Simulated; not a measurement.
## 1T-NbTe2 monolayer in a perpendicular field

Wanted: the out-of-plane response of the 1T-NbTe2 monolayer. A positive field points along +c.

Method: plane-wave DFT, PBE-D3(BJ), built-in PAW (set soft_1); PAW set soft_1.

Report form: the programs' logs are mostly left out.

**1. Starting point**

The cell holds 3 atoms: 2 Te and 1 Nb. Its edges and angles: a = 4.108 Å, b = 4.108 Å, c = 37.554 Å, α = 90.0°, β = 90.0°, γ = 120.0°. Vacuum lies along c.

**2. Relaxation**

The starting cell is a guess, so the in-plane lattice and the atoms are relaxed first, with the slab cut off from its images along the normal.

input.yaml reads:

```yaml
crystal:
  lattice:
    - [4.107728, 0.0, 0.0]
    - [-2.053864, 3.5573967998, 0.0]
    - [0.0, 0.0, 37.5538589746]
  atoms:
    - { symbol: Te, position: [0.6666666667, 0.3333333333, 0.4566774352] }
    - { symbol: Nb, position: [0.0, 0.0, 0.5], spin: 1.0 }
    - { symbol: Te, position: [0.3333333333, 0.6666666667, 0.5433225648] }
  periodic: [true, true, false]
magnetization:
  spin_polarized: true
kpoints:
  mp_grid: { grid: [12, 12, 1] }
hamiltonian:
  xc: pbe
  dispersion: d3bj
  pseudopotentials: { kind: paw, paw: { folder: soft_1 } }
scf:
  occupations: { method: fermi_dirac, width: 0.05 }
  convergence: { dr2_threshold: 1.0e-09 }
relax:
  f_tol: 0.004
  max_steps: 90
  cell: {}
output:
  write_potential: true
  write_density: true
  volumetric_format: npy
```

On the command line:

```sh
> dft run input.yaml --threads 2 --pin off --max-ram 3072MiB --backend cpu --events-out ev --progress --plain --runs-dir out
```

The job ended after 2.2 min (2 threads of Arm Neoverse V1, shared host; peak memory 1 GiB).

Relaxation path:

```
step  energy less that of the first step (eV)  largest force component (eV/Å)  volume (Å³)
   1                                   0.0000                          0.0744       548.77
   2                                  -0.4496                          0.2441       496.61
   3                                  -0.5696                          1.4027       446.99
   4                                  -0.7682                          0.2784       424.50
   5                                  -0.7769                          0.0507       419.77
   6                                  -0.7771                          0.0035       420.02
  7*                                  -0.7751                          0.0029       420.02
```

Relaxation steps marked * repeat the geometry before them on a plane-wave basis chosen anew for their cell, so energy and pressure can jump there.

Forces are held to the 12 operations that the run works with; a distortion that breaks them can't arise in this run.

```csv
cell as run,before,after,change
a (Å),4.108,3.594,-12.5 %
b (Å),4.108,3.594,-12.5 %
```

The atoms that moved most (Å, along periodic axes as changes of fractional coordinates times the final cell, across vacuum about the mean position):

| atom | dx | dy | dz | length |
| --- | --- | --- | --- | --- |
| Te1 | 0.000 | 0.000 | -0.251 | 0.251 |
| Te3 | 0.000 | 0.000 | 0.251 | 0.251 |

The relaxed structure:

```xyz
3
Lattice="3.5937 0.0000 0.0000 -1.7968 3.1122 0.0000 0.0000 0.0000 37.5539" Properties=species:S:1:pos:R:3
Te    1.7968    1.0374   16.8991
Nb    0.0000    0.0000   18.7769
Te    0.0000    2.0748   20.6547
```

Numbers from this step:

```
energy at zero smearing : -18514.8400 eV
```

The lattice constant a goes from 4.108 to 3.594 Å.

**3. Atoms held, field 0**

A sawtooth potential applies the field, turning back in the middle of the vacuum. With the dipole correction the typed value is the field outside the slab. The induced dipole is small, so the SCF threshold is tight.

The cell differs from the one that the last finished run ended in (c 37.554 → 21.756 Å).

input.yaml reads:

```yaml
crystal:
  lattice:
    - [3.5936902448, 0.0, 0.0]
    - [-1.7968451224, 3.1122270453, 0.0]
    - [0.0, 0.0, 21.7555849874]
  atoms:
    - { symbol: Te, position: [0.6666666667, 0.3333333333, 0.4136868765] }
    - { symbol: Nb, position: [0.0, 0.0, 0.5] }
    - { symbol: Te, position: [0.3333333333, 0.6666666667, 0.5863131235] }
kpoints:
  mp_grid: { grid: [12, 12, 1] }
  band_path:
    path: [[0, 0, 0], [0.5, 0, 0], [0.33333333, 0.33333333, 0], [0, 0, 0]]
    npoints: 16
hamiltonian:
  xc: pbe
  dispersion: d3bj
  pseudopotentials: { kind: paw, paw: { folder: soft_1 } }
scf:
  occupations: { method: fermi_dirac, width: 0.02585 }
  convergence: { dr2_threshold: 1.0e-10 }
efield:
  axis: 3
  dipole_correction: true
  ramp_position: 0.97
  ramp_width: 0.06
  amplitude: 0
output:
  dos: { projected: true, e_range: [-6, 5] }
  write_potential: true
  write_density: true
  volumetric_format: npy
  elf: true
```

Elapsed: 13 s, on 2 threads; peak memory 0.51 GiB; 26 s of CPU time.

Numbers from this step:

- energy at zero smearing: -18514.8391 eV
- work function, upper face: 4.634 eV
- dipole along the normal: 4.42e-7 e·Å

Running mean over a fixed 2.8 Å (it still follows the layers) of the planar mean; the ramp of the sawtooth is left out. The electron's electrostatic potential energy less the Fermi level by z:

| z (Å) | electron's electrostatic potential energy less the Fermi level (eV) |
| --- | --- |
| 3.0 | 4.63 |
| 3.5 | 4.63 |
| 4.0 | 4.63 |
| 4.5 | 4.63 |
| 5.0 | 4.63 |
| 5.5 | 4.61 |
| 6.0 | 4.54 |
| 6.5 | 4.27 |
| 7.0 | 3.18 |
| 7.5 | 1.21 |
| 8.0 | -0.780 |
| 8.5 | -2.72 |
| 9.0 | -4.46 |
| 9.5 | -6.93 |
| 10.0 | -8.28 |
| 10.5 | -8.18 |
| 11.0 | -8.07 |
| 11.5 | -8.32 |
| 12.0 | -7.87 |
| 12.5 | -5.71 |
| 13.0 | -3.53 |
| 13.5 | -1.85 |
| 14.0 | 0.217 |
| 14.5 | 2.18 |
| 15.0 | 3.88 |
| 15.5 | 4.45 |
| 16.0 | 4.59 |
| 16.5 | 4.62 |
| 17.0 | 4.63 |
| 17.5 | 4.63 |
| 18.0 | 4.63 |
| 18.5 | 4.63 |

The density of states has structure finer than the step of the table below, so its rows give means over 0.2 eV, whole bins alone (the curve runs from -6 to 1.99 eV). Peaks (eV: height): -4.15: 10.2, -3.16: 8.55, -1.89: 6.19, -1.70: 9.75, 1.20: 9.46, 1.31: 7.12, 1.80: 6.73.

Density of states against energy, zero at the Fermi level; means over each step:

```csv
energy (eV),density of states (states/eV a cell)
-5.6,0
-5.4,0.384
-5.2,0.844
-5.0,0.866
-4.8,1.52
-4.6,1.76
-4.4,1.94
-4.2,4.99
-4.0,3.08
-3.8,1.49
-3.6,1.19
-3.4,1.74
-3.2,4.59
-3.0,3.66
-2.8,1.90
-2.6,3.17
-2.4,3.13
-2.2,3.46
-2.0,4.01
-1.8,4.17
-1.6,4.00
-1.4,2.45
-1.2,1.65
-1.0,1.41
-0.8,0.951
-0.6,0.882
-0.4,1.68
-0.2,2.79
0.0,2.86
0.2,1.59
0.4,1.09
0.6,0.844
0.8,0.635
1.0,1.80
1.2,4.13
1.4,2.19
1.6,2.69
1.8,3.68
```

Projected DOS per atom over height of the atomic layer and energy from the Fermi level. Layers: Te Nb Te from below.

Ten even steps from '0' (0.00 states/eV) to '9' (2.45 states/eV), each cell a mean:
```
191
151
262
010
020
161
131
010
121
333
555
444
343
333
444
111
535
424
222
111
000
000
```
Columns: height of the atomic layer (Å) from 9 to 12.8; rows upwards: energy from the Fermi level (eV) from -5.96 to 1.96.

The electronic bands at the labelled points (eV, zero at the Fermi level):

| point | band 19 | band 20 | band 21 | band 22 | band 23 | band 24 | band 25 | band 26 |
| --- | --- | --- | --- | --- | --- | --- | --- | --- |
| Γ | -1.74 | -1.74 | -0.28 | 0.28 | 0.28 | 1.48 | 1.48 | 3.96 |
| halfway | -2.81 | -1.72 | -1.48 | -0.48 | -0.46 | 1.22 | 1.80 | 2.70 |
| M | -3.19 | -2.17 | -1.91 | -1.01 | -0.34 | 1.85 | 2.18 | 3.71 |
| halfway | -3.01 | -2.72 | -2.39 | -1.98 | 0.23 | 1.75 | 2.04 | 2.71 |
| K | -4.14 | -3.01 | -2.50 | -2.50 | 1.11 | 1.11 | 1.62 | 3.30 |
| halfway | -3.14 | -2.14 | -1.77 | -1.13 | 0.22 | 0.93 | 1.81 | 2.57 |
| Γ | -1.74 | -1.74 | -0.28 | 0.28 | 0.28 | 1.48 | 1.48 | 3.96 |

Electrostatic potential energy in the ca plane at fractional y = 0.000, with atoms of Nb within 0.2 Å of it. With pseudopotentials it is smooth inside the atoms' cores, unlike the true potential.

Values in eV, 5 rows by 16 columns, each cell a mean:
```
  5   5   5   5   5   5   4   2 -24 -35  -3   3   5   5   5   5
  5   5   5   5   5   5   1  -3  -3  -7  -2  -2   4   5   5   5
  5   5   5   5   5   5  -1  -8   1   1  -4  -6   4   5   5   5
  5   5   5   5   5   5   2  -1  -8 -15  -1   0   4   5   5   5
  5   5   5   5   5   5   4   2 -27 -38  -4   4   5   5   5   5
```
Columns run along c (16.0 Å, from fractional 0.09 to 0.82 of the cell; values clipped at the 3rd and 97th percentile), rows up along a (3.6 Å). Atoms in or near the plane, at fractional coordinates: Nb at (0.50, 0.00).

ELF in the ca plane at fractional y = 0.000, with atoms of Nb within 0.2 Å of it. It is the smooth field of the valence electrons, not physical close to the nuclei.

Ten even steps from '0' (0.00) to '9' (0.72), each cell a mean:
```
00000000000000000012323887962332100000000000
00000000000000001245653589734665321000000000
00000000000000135777886322247877764200000000
00000000000001358987778533478778997420000000
00000000000001369987678644578777998520000000
00000000000000247887787422258878886310000000
00000000000000013567774356435776642100000000
00000000000000000123433799953443210000000000
00000000000000000012223963872221000000000000
```
Columns run along c (16.0 Å, from fractional 0.09 to 0.82 of the cell), rows up along a (3.6 Å). Atoms in or near the plane, at fractional coordinates: Nb at (0.50, 0.00).

Valence density in the ca plane at fractional y = 0.000, with atoms of Nb within 0.2 Å of it. It is the smooth field of the valence electrons, not physical close to the nuclei.

Ten steps, logarithmic in the rise over the least value, from '0' (0.0 e/Å³) to '9' (4.9 e/Å³), each cell a mean:
```
00000000000000000112235899974322100000000000
00000000000000001123334688754332210000000000
00000000000000001234444444444443321000000000
00000000000000001344444333334444321000000000
00000000000000012344544333334454321000000000
00000000000000001234444333334444321000000000
00000000000000001223344566544433210000000000
00000000000000000122334799864332110000000000
00000000000000000112235899974322100000000000
```
Columns run along c (16.0 Å, from fractional 0.09 to 0.82 of the cell), rows up along a (3.6 Å). Atoms in or near the plane, at fractional coordinates: Nb at (0.50, 0.00).

The work function of the upper face is 4.63 eV.

**4. Single point, field 0.1 V/Å**

Edit input.yaml of step 3 so:

```diff
@@ -24,7 +24,6 @@
   dipole_correction: true
-  ramp_position: 0.97
-  ramp_width: 0.06
-  amplitude: 0
+  ramp_position: 0.9577
+  ramp_width: 0.0846
+  amplitude: 0.1
 output:
-  dos: { projected: true, e_range: [-6, 5] }
   write_potential: true
@@ -32,2 +31 @@
   volumetric_format: npy
-  elf: true
```

Wall time 13 s (2 threads); peak memory 0.46 GiB.

The dipole is 0.0398 e·Å.

**5. Atoms held, field -0.1 V/Å**

Edit input.yaml of step 4 so:

```diff
@@ -26,3 +26,3 @@
   ramp_width: 0.0846
-  amplitude: 0.1
+  amplitude: -0.1
 output:
```

It took 13 s on 2 threads; peak memory 0.46 GiB.

The dipole is -0.0398 e·Å.

**6. Response, atoms held**

This step: plane-wave DFT, PBE-D3(BJ), built-in PAW (set soft_1); response to a field along the normal, atoms held; PAW set soft_1.

The dipoles give the slope, and the difference of two potentials shows where the field is screened.

Numbers from this step:

```
equivalent conductor thickness p/(ε₀AE) : 6.437 Å
distance between the outer atoms        : 3.756 Å
```

Table of dipole of the cell by applied field:

```
applied field (V/Å)  dipole of the cell (e·Å)
            -0.1000                   -0.0398
             0.0000                    4.4e-7
             0.1000                    0.0398
```

Local field over the applied field, running mean. From the potentials at -0.1 and 0.1 V/Å; running mean over 2.5 Å. Table of local field over applied field by z:

| z (Å) | local field over applied field |
| --- | --- |
| 4.06 | 0.998 |
| 4.50 | 0.996 |
| 4.79 | 0.993 |
| 5.22 | 0.984 |
| 5.51 | 0.973 |
| 5.95 | 0.940 |
| 6.24 | 0.902 |
| 6.67 | 0.811 |
| 6.96 | 0.727 |
| 7.40 | 0.583 |
| 7.69 | 0.482 |
| 8.12 | 0.332 |
| 8.41 | 0.240 |
| 8.85 | 0.127 |
| 9.28 | 0.0631 |
| 9.57 | 0.0460 |
| 10.01 | 0.0368 |
| 10.30 | 0.0343 |
| 10.73 | 0.0316 |
| 11.02 | 0.0316 |
| 11.46 | 0.0343 |
| 11.75 | 0.0368 |
| 12.18 | 0.0460 |
| 12.47 | 0.0631 |
| 12.91 | 0.127 |
| 13.34 | 0.240 |
| 13.63 | 0.332 |
| 14.07 | 0.482 |
| 14.36 | 0.583 |
| 14.79 | 0.727 |
| 15.08 | 0.811 |
| 15.52 | 0.902 |
| 15.81 | 0.940 |
| 16.24 | 0.973 |
| 16.53 | 0.984 |
| 16.97 | 0.993 |
| 17.26 | 0.996 |
| 17.69 | 0.998 |

Electrons, planar mean, per unit field. Table of induced electron density by z:

z (Å), induced electron density (e/Å³ per V/Å) and a bar from the least value:
```
     4.06    0.00001 ###############
     4.50    0.00002 ###############
     4.79    0.00003 ###############
     5.22    0.00008 ###############
     5.51    0.00013 ################
     5.95    0.00030 ################
     6.24    0.00050 #################
     6.67    0.00105 ####################
     6.96    0.00166 ######################
     7.40    0.00284 ############################
     7.69    0.00338 ##############################
     8.12    0.00248 ##########################
     8.41    0.00111 ####################
     8.85    0.00090 ###################
     9.28    0.00038 #################
     9.57    0.00029 ################
    10.01   -0.00048 #############
    10.30   -0.00064 ############
    10.73   -0.00023 ##############
    11.02    0.00023 ################
    11.46    0.00064 ##################
    11.75    0.00048 #################
    12.18   -0.00029 ##############
    12.47   -0.00038 #############
    12.91   -0.00090 ###########
    13.34   -0.00111 ##########
    13.63   -0.00248 ####
    14.07   -0.00338 
    14.36   -0.00284 ##
    14.79   -0.00166 ########
    15.08   -0.00105 ##########
    15.52   -0.00050 #############
    15.81   -0.00030 ##############
    16.24   -0.00013 ##############
    16.53   -0.00008 ###############
    16.97   -0.00003 ###############
    17.26   -0.00002 ###############
    17.69   -0.00001 ###############
```

By hand: between -0.1 and 0.1 V/Å the dipole changes by 0.07957 e·Å, a slope of 0.3978 e·Å²/V. A perfect conductor of thickness t has p = ε₀AEt, so t = 180.95 × 0.3978 / 11.184 = 6.44 Å (e/ε₀ = 180.95 V·Å, A in Å²).

The induced dipole is that of a conductor 6.44 Å thick.

**7. What came out**

```json
{
 "gap without field": "none",
 "work function, upper face": "4.63 eV",
 "equivalent conductor thickness, atoms held": "6.44 Å"
}
```

What this shows: The induced dipole equals that of a perfect conductor 6.44 Å thick, while the outer atoms lie 3.76 Å apart. There is no gap over 0.03 eV, with or without the field. The first relaxation ran with spin and lost its moment, and the later runs have none; other magnetic states were not tried. Spin-orbit coupling is left out, which matters for the bands of elements this heavy.

[Logs are printed without paths, hosts, clocks, repeated set-up lines and the standing remarks that a program may print on its own settings, such as how far it seeks lower states.]

[Hosts, paths, dates, database ids (printed as entryN), source tags and the programs' standing remarks are cut or masked in the printed files.]

[Maps of the electrostatic potential energy from the program leave out the sawtooth potential of an applied field or a dipole correction, so their vacuum need not be flat; planar profiles and work functions include it.]
